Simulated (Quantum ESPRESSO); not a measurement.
# Nb (Im-3m): from the cell to the phonon bands

How does Nb (Im-3m) vibrate, and is this structure a minimum?

Main program and level: Quantum ESPRESSO 7.5; DFT PBEsol, scalar-relativistic, plane waves, PseudoDojo norm-conserving pseudopotentials.

The database entry behind the starting cell differs from later determinations by our own check (about 0.8 % long, hydrogen-cycled sample), so it need not match the best structure at ambient conditions.

### Step 1. The structure

It takes space group Im-3m (No. 229, cubic). Conventional cell: a = 3.328 Å, b = 3.328 Å, c = 3.328 Å, α = 90.00°, β = 90.00°, γ = 90.00°. Nearest to Nb lie 8 Nb at 2.88 Å.

### Step 2. A first look

Before anything dear is run, a loose run with smearing shows whether this is a metal and how far the cell is from rest.

The input, probe.in:

```
&CONTROL
  calculation = 'scf'
  prefix      = 'x'
  outdir      = './tmp'
  pseudo_dir  = './pseudo'
  tprnfor     = .true.
  tstress     = .true.
  verbosity   = 'high'
/
&SYSTEM
  ibrav       = 0
  nat         = 1
  ntyp        = 1
  ecutwfc     = 82.0
  occupations = 'smearing'
  smearing    = 'gaussian'
  degauss     = 0.01
/
&ELECTRONS
  conv_thr         = 1.0d-07
  mixing_beta      = 0.7
  electron_maxstep = 100
/
ATOMIC_SPECIES
 Nb     92.9064  Nb.upf
CELL_PARAMETERS angstrom
    -1.663950000    1.663950000    1.663950000
     1.663950000   -1.663950000    1.663950000
     1.663950000    1.663950000   -1.663950000
ATOMIC_POSITIONS crystal
 Nb     0.000000000   0.000000000   0.000000000
K_POINTS automatic
 8 8 8 0 0 0
```

Launch:

```console
$ OMP_NUM_THREADS=1 mpirun -n 4 pw.x -nk 4 -in probe.in > probe.out
```

The log of the run:

```text
[banners, grids, parts of the stress and lines that vanish by symmetry left out]
Program PWSCF v.7.5
     Message from routine setup:
     using ibrav=0 with symmetry is DISCOURAGED, use correct ibrav instead
[...]
kinetic-energy cutoff     =      82.0000  Ry
     charge density cutoff     =     328.0000  Ry
     scf convergence threshold =      1.0E-07
[...]
Exchange-correlation= PBESOL
                           (   1   4  10   8   0   0   0)
[...]
48 Sym. Ops., with inversion, found
[...]
(     0          1          0      )
                  (     0          0          1      )
[...]
(  0.0000000  1.0000000 -0.0000000 )
                  ( -0.0000000 -0.0000000  1.0000000 )
[...]
(     1          0          0      )
                  (    -1         -1         -1      )
[...]
(  1.0000000 -0.0000000  0.0000000 )
                  ( -0.0000000 -1.0000000 -0.0000000 )
[...]
(    -1          0          0      )
                  (     0          0         -1      )
[...]
( -1.0000000 -0.0000000  0.0000000 )
                  (  0.0000000  1.0000000 -0.0000000 )
[...]
number of k points=    29  Gaussian smearing, width (Ry)=  0.0100
[...]
End of self-consistent calculation
[...]
the Fermi energy is    17.2590 ev
!    total energy              =    -124.50407194 Ry
[...]
convergence has been achieved in   6 iterations
[...]
atom    1 type  1   force =     0.00000000    0.00000000    0.00000000
[...]
Total force =     0.000000     Total SCF correction =     0.000000
[...]
total   stress  (Ry/bohr**3)                   (kbar)     P=      -79.24
[...]
XML data file, charge density, pseudopotentials, collected wavefunctions

   JOB DONE.
```

Run time: 2.2 s. Hardware: 4 MPI ranks of Arm Neoverse V1, shared host; 7.3 s of CPU time.

Read from the output:

- volume per atom: 18.43 Å³
- pressure: -7.924 GPa
- gap on the k-mesh: 0 eV

No gap opens on this mesh, so smearing is kept; the start stands at -7.9 GPa.

### Step 3. Relaxing the cell and atoms

The relaxation runs at a cutoff a fifth above that of the response, since stress converges more slowly with the basis than frequencies do. Forces and stress are brought to rest with tight thresholds.

The input, relax.in:

```
&CONTROL
  calculation   = 'vc-relax'
  prefix        = 'x'
  outdir        = './tmp'
  pseudo_dir    = './pseudo'
  tprnfor       = .true.
  tstress       = .true.
  forc_conv_thr = 2.0d-05
  etot_conv_thr = 1.0d-07
  nstep         = 40
/
&SYSTEM
  ibrav       = 0
  nat         = 1
  ntyp        = 1
  ecutwfc     = 98
  occupations = 'smearing'
  smearing    = 'mv'
  degauss     = 0.02
/
&ELECTRONS
  conv_thr         = 1.0d-11
  mixing_beta      = 0.7
  electron_maxstep = 100
/
&IONS
/
&CELL
  press_conv_thr = 0.2
/
ATOMIC_SPECIES
 Nb     92.9064  Nb.upf
CELL_PARAMETERS angstrom
    -1.663950000    1.663950000    1.663950000
     1.663950000   -1.663950000    1.663950000
     1.663950000    1.663950000   -1.663950000
ATOMIC_POSITIONS crystal
 Nb     0.000000000   0.000000000   0.000000000
K_POINTS automatic
 16 16 16 0 0 0
```

Launch:

```console
$ OMP_NUM_THREADS=1 mpirun -n 4 pw.x -nk 4 -in relax.in > relax.out
```

The log of the run:

```text
[banners, grids, parts of the stress and lines that vanish by symmetry left out]
[banner, memory and clock lines left out]
Program PWSCF v.7.5

[...]
kinetic-energy cutoff     =      98.0000  Ry
     charge density cutoff     =     392.0000  Ry
     scf convergence threshold =      1.0E-11
[...]
energy convergence thresh.=      1.0E-07
     force convergence thresh. =      2.0E-05
     press convergence thresh. =      2.0E-01
     Exchange-correlation= PBESOL
                           (   1   4  10   8   0   0   0)
[...]
48 Sym. Ops., with inversion, found
[...]
number of k points=   145  Marzari-Vanderbilt smearing, width (Ry)=  0.0200
[...]
End of self-consistent calculation
[...]
the Fermi energy is    17.3842 ev
!    total energy              =    -124.50143880 Ry
[...]
convergence has been achieved in   7 iterations
[...]
atom    1 type  1   force =     0.00000000    0.00000000    0.00000000
     Total force =     0.000000     Total SCF correction =     0.000000
[...]
total   stress  (Ry/bohr**3)                   (kbar)     P=      -83.69
[...]
number of bfgs steps    =   0
[...]
CELL_PARAMETERS (angstrom)
[...]
ATOMIC_POSITIONS (crystal)
Nb               0.0000000000        0.0000000000        0.0000000000
[...]
New effective cutoffs (rho, wfc):  402.67  100.84
[...]
End of self-consistent calculation
[...]
the Fermi energy is    18.2708 ev
!    total energy              =    -124.50320038 Ry
[...]
convergence has been achieved in   7 iterations
[...]
atom    1 type  1   force =     0.00000000    0.00000000    0.00000000
     Total force =     0.000000     Total SCF correction =     0.000000
[...]
total   stress  (Ry/bohr**3)                   (kbar)     P=      -12.82
[...]
number of bfgs steps    =   1
[...]
CELL_PARAMETERS (angstrom)
[...]
ATOMIC_POSITIONS (crystal)
Nb               0.0000000000        0.0000000000        0.0000000000
[...]
New effective cutoffs (rho, wfc):  404.71  101.36
[...]
End of self-consistent calculation
[...]
the Fermi energy is    18.4307 ev
!    total energy              =    -124.50323690 Ry
[...]
convergence has been achieved in   8 iterations
[...]
atom    1 type  1   force =     0.00000000    0.00000000    0.00000000
     Total force =     0.000000     Total SCF correction =     0.000000
[...]
total   stress  (Ry/bohr**3)                   (kbar)     P=        0.97
[...]
number of bfgs steps    =   2
[...]
CELL_PARAMETERS (angstrom)
[...]
ATOMIC_POSITIONS (crystal)
Nb               0.0000000000        0.0000000000        0.0000000000
[...]
New effective cutoffs (rho, wfc):  404.57  101.32
[...]
End of self-consistent calculation
[...]
the Fermi energy is    18.4194 ev
!    total energy              =    -124.50323711 Ry
[...]
convergence has been achieved in   6 iterations
[...]
atom    1 type  1   force =     0.00000000    0.00000000    0.00000000
     Total force =     0.000000     Total SCF correction =     0.000000
[...]
total   stress  (Ry/bohr**3)                   (kbar)     P=       -0.01
[...]
number of bfgs steps    =   3
[...]
small trust_radius: resetting bfgs history
[...]
CELL_PARAMETERS (angstrom)
[...]
ATOMIC_POSITIONS (crystal)
Nb               0.0000000000        0.0000000000        0.0000000000
[...]
New effective cutoffs (rho, wfc):  404.57  101.32
[...]
End of self-consistent calculation
[...]
the Fermi energy is    18.4196 ev
!    total energy              =    -124.50323711 Ry
[...]
convergence has been achieved in   3 iterations
[...]
atom    1 type  1   force =     0.00000000    0.00000000    0.00000000
     Total force =     0.000000     Total SCF correction =     0.000000
[...]
total   stress  (Ry/bohr**3)                   (kbar)     P=       -0.00
[...]
bfgs converged in   5 scf cycles and   4 bfgs steps
[...]
End of BFGS Geometry Optimization
     Final enthalpy           =    -124.5032371094 Ry
     File ./tmp/x.bfgs deleted, as requested
[...]
CELL_PARAMETERS (angstrom)
[...]
ATOMIC_POSITIONS (crystal)
Nb               0.0000000000        0.0000000000        0.0000000000
[...]
Final scf calculation at the relaxed structure.
[...]
kinetic-energy cutoff     =      98.0000  Ry
     charge density cutoff     =     392.0000  Ry
     scf convergence threshold =      1.0E-13
[...]
press convergence thresh. =      2.0E-01
     Exchange-correlation= PBESOL
                           (   1   4  10   8   0   0   0)
[...]
48 Sym. Ops., with inversion, found
[...]
number of k points=   145  Marzari-Vanderbilt smearing, width (Ry)=  0.0200
[...]
c_bands:  1 eigenvalues not converged
     c_bands:  1 eigenvalues not converged
     c_bands:  1 eigenvalues not converged
[...]
End of self-consistent calculation
[...]
the Fermi energy is    18.4196 ev
!    total energy              =    -124.50323001 Ry
[...]
convergence has been achieved in   9 iterations
[...]
atom    1 type  1   force =     0.00000000    0.00000000    0.00000000
     Total force =     0.000000     Total SCF correction =     0.000000
[...]
total   stress  (Ry/bohr**3)                   (kbar)     P=        0.01
[...]
XML data file, charge density, pseudopotentials, collected wavefunctions
```

Run time: 65 s. Hardware: 4 MPI ranks; 4.3 min of CPU time.

The steps of the relaxation:

```csv
step,energy less that of the first step (eV),largest force (eV/Å),pressure (GPa),volume (Å³)
1,0.0000,0.0000,-8.37,18.43
2,-0.0240,0.0000,-1.28,17.65
3,-0.0245,0.0000,0.10,17.52
4,-0.0245,0.0000,0.00,17.53
5,-0.0245,0.0000,0.00,17.53
6,-0.0244,0.0000,0.00,17.53
```

```csv
"conventional cell, symmetrised",before,after,change
a (Å),3.328,3.273,-1.7 %
b (Å),3.328,3.273,-1.7 %
c (Å),3.328,3.273,-1.7 %
volume (Å³/atom),18.43,17.53,-4.9 %
```

The relaxed structure:

```cif
data_structure
_symmetry_space_group_name_H-M 'P 1'
_symmetry_Int_Tables_number 1
_cell_length_a 2.8344
_cell_length_b 2.8344
_cell_length_c 2.8344
_cell_angle_alpha 109.471
_cell_angle_beta 109.471
_cell_angle_gamma 109.471
_cell_volume 17.53
loop_
_atom_site_label
_atom_site_type_symbol
_atom_site_fract_x
_atom_site_fract_y
_atom_site_fract_z
_atom_site_occupancy
Nb1 Nb 0.00000 0.00000 0.00000 1
```

The last row of the table of steps is pw.x's closing run on a basis chosen anew for the final cell, so its energy can jump.

Numbers from this step:

| Quantity | Value |
| --- | --- |
| volume per atom | 17.53 Å³ |
| pressure | 0.001 GPa |

The volume changes by -4.9 % from the cell with which this run began.

### Step 4. Self-consistent run for the response

The response is built on this ground state, so it is converged far tighter than an energy would need. Smearing stays on, as the first look found no gap above 0.3 eV.

The input, scf.in:

```
&CONTROL
  calculation = 'scf'
  prefix      = 'x'
  outdir      = './tmp'
  pseudo_dir  = './pseudo'
  tprnfor     = .true.
  tstress     = .true.
/
&SYSTEM
  ibrav       = 0
  nat         = 1
  ntyp        = 1
  ecutwfc     = 82.0
  occupations = 'smearing'
  smearing    = 'mv'
  degauss     = 0.02
/
&ELECTRONS
  conv_thr         = 1.0d-12
  mixing_beta      = 0.7
  electron_maxstep = 100
/
ATOMIC_SPECIES
 Nb     92.9064  Nb.upf
CELL_PARAMETERS angstrom
    -1.636431589    1.636431589    1.636431589
     1.636431589   -1.636431589    1.636431589
     1.636431589    1.636431589   -1.636431589
ATOMIC_POSITIONS crystal
 Nb     0.000000000   0.000000000   0.000000000
K_POINTS automatic
 16 16 16 0 0 0
```

Launch:

```console
$ OMP_NUM_THREADS=1 mpirun -n 4 pw.x -nk 4 -in scf.in > scf.out
```

The log of the run:

```text
[banners, grids, parts of the stress and lines that vanish by symmetry left out]
[banner, memory and clock lines left out]
Program PWSCF v.7.5

[...]
kinetic-energy cutoff     =      82.0000  Ry
     charge density cutoff     =     328.0000  Ry
     scf convergence threshold =      1.0E-12
[...]
Exchange-correlation= PBESOL
                           (   1   4  10   8   0   0   0)
[...]
48 Sym. Ops., with inversion, found
[...]
number of k points=   145  Marzari-Vanderbilt smearing, width (Ry)=  0.0200
[...]
End of self-consistent calculation
[...]
the Fermi energy is    18.4196 ev
!    total energy              =    -124.50320420 Ry
[...]
convergence has been achieved in   9 iterations
[...]
atom    1 type  1   force =     0.00000000    0.00000000    0.00000000
     Total force =     0.000000     Total SCF correction =     0.000000
[...]
total   stress  (Ry/bohr**3)                   (kbar)     P=       -0.36
[...]
XML data file, charge density, pseudopotentials, collected wavefunctions
```

Run time: 8.2 s. Hardware: 4 MPI ranks; 31 s of CPU time.

This step gave:

```yaml
pressure: -0.036 GPa
```

The cell stands at -0.036 GPa, close enough for phonons.

### Step 5. Levels on a dense mesh

The coupling is a sum over pairs of states at the Fermi level and needs a much denser mesh than the density does.

scf_fit.in, as its differences from scf.in of step 4:

```diff
@@ -16,5 +16,6 @@
   degauss     = 0.02
+  la2F        = .true.
 /
 &ELECTRONS
-  conv_thr         = 1.0d-12
+  conv_thr         = 1.0d-10
   mixing_beta      = 0.7
@@ -31,2 +32,2 @@
 K_POINTS automatic
- 16 16 16 0 0 0
+ 32 32 32 0 0 0
```

Launch:

```console
$ OMP_NUM_THREADS=1 mpirun -n 4 pw.x -nk 4 -in scf_fit.in > scf_fit.out
```

The log of the run:

```text
[banners, grids, parts of the stress and lines that vanish by symmetry left out]
[banner, memory and clock lines left out]
Program PWSCF v.7.5

[...]
kinetic-energy cutoff     =      82.0000  Ry
     charge density cutoff     =     328.0000  Ry
     scf convergence threshold =      1.0E-10
[...]
Exchange-correlation= PBESOL
                           (   1   4  10   8   0   0   0)
[...]
48 Sym. Ops., with inversion, found
[...]
number of k points=   897  Marzari-Vanderbilt smearing, width (Ry)=  0.0200
[...]
End of self-consistent calculation
[...]
the Fermi energy is    18.4265 ev
!    total energy              =    -124.50314035 Ry
[...]
convergence has been achieved in   7 iterations
[...]
atom    1 type  1   force =     0.00000000    0.00000000    0.00000000
     Total force =     0.000000     Total SCF correction =     0.000000
[...]
total   stress  (Ry/bohr**3)                   (kbar)     P=       -0.10
[...]
XML data file, charge density, pseudopotentials, collected wavefunctions
```

It took 36 s on 4 MPI ranks.

This step gave:

```yaml
pressure: -0.01 GPa
```

### Step 6. Self-consistent run for the response

The run on the dense mesh left its levels for the electron-phonon sums; ph.x needs the ground state on the coarse mesh, so pw.x runs once more in the same folder.

scf.in is that of step 4.

Launch:

```console
$ OMP_NUM_THREADS=1 mpirun -n 4 pw.x -nk 4 -in scf.in > scf.out
```

The log of the run:

```text
[banners, grids, parts of the stress and lines that vanish by symmetry left out]
[banner, memory and clock lines left out]
Program PWSCF v.7.5

[...]
kinetic-energy cutoff     =      82.0000  Ry
     charge density cutoff     =     328.0000  Ry
     scf convergence threshold =      1.0E-12
[...]
Exchange-correlation= PBESOL
                           (   1   4  10   8   0   0   0)
[...]
48 Sym. Ops., with inversion, found
[...]
number of k points=   145  Marzari-Vanderbilt smearing, width (Ry)=  0.0200
[...]
End of self-consistent calculation
[...]
the Fermi energy is    18.4196 ev
!    total energy              =    -124.50320420 Ry
[...]
convergence has been achieved in   9 iterations
[...]
atom    1 type  1   force =     0.00000000    0.00000000    0.00000000
     Total force =     0.000000     Total SCF correction =     0.000000
[...]
total   stress  (Ry/bohr**3)                   (kbar)     P=       -0.36
[...]
XML data file, charge density, pseudopotentials, collected wavefunctions
```

The job ended after 8 s (4 MPI ranks).

Numbers from this step:

```yaml
pressure: -0.036 GPa
```

(Part 1 of 3 ends here.)

[Host names and launcher messages were left out of these logs when they were recorded.]

[Logs are printed without paths, hosts, clocks, repeated set-up lines and the standing remarks that a program may print on its own settings, such as how far it seeks lower states.]

[Hosts, paths, dates, database ids (printed as entryN), source tags and the programs' standing remarks are cut or masked in the printed files.]
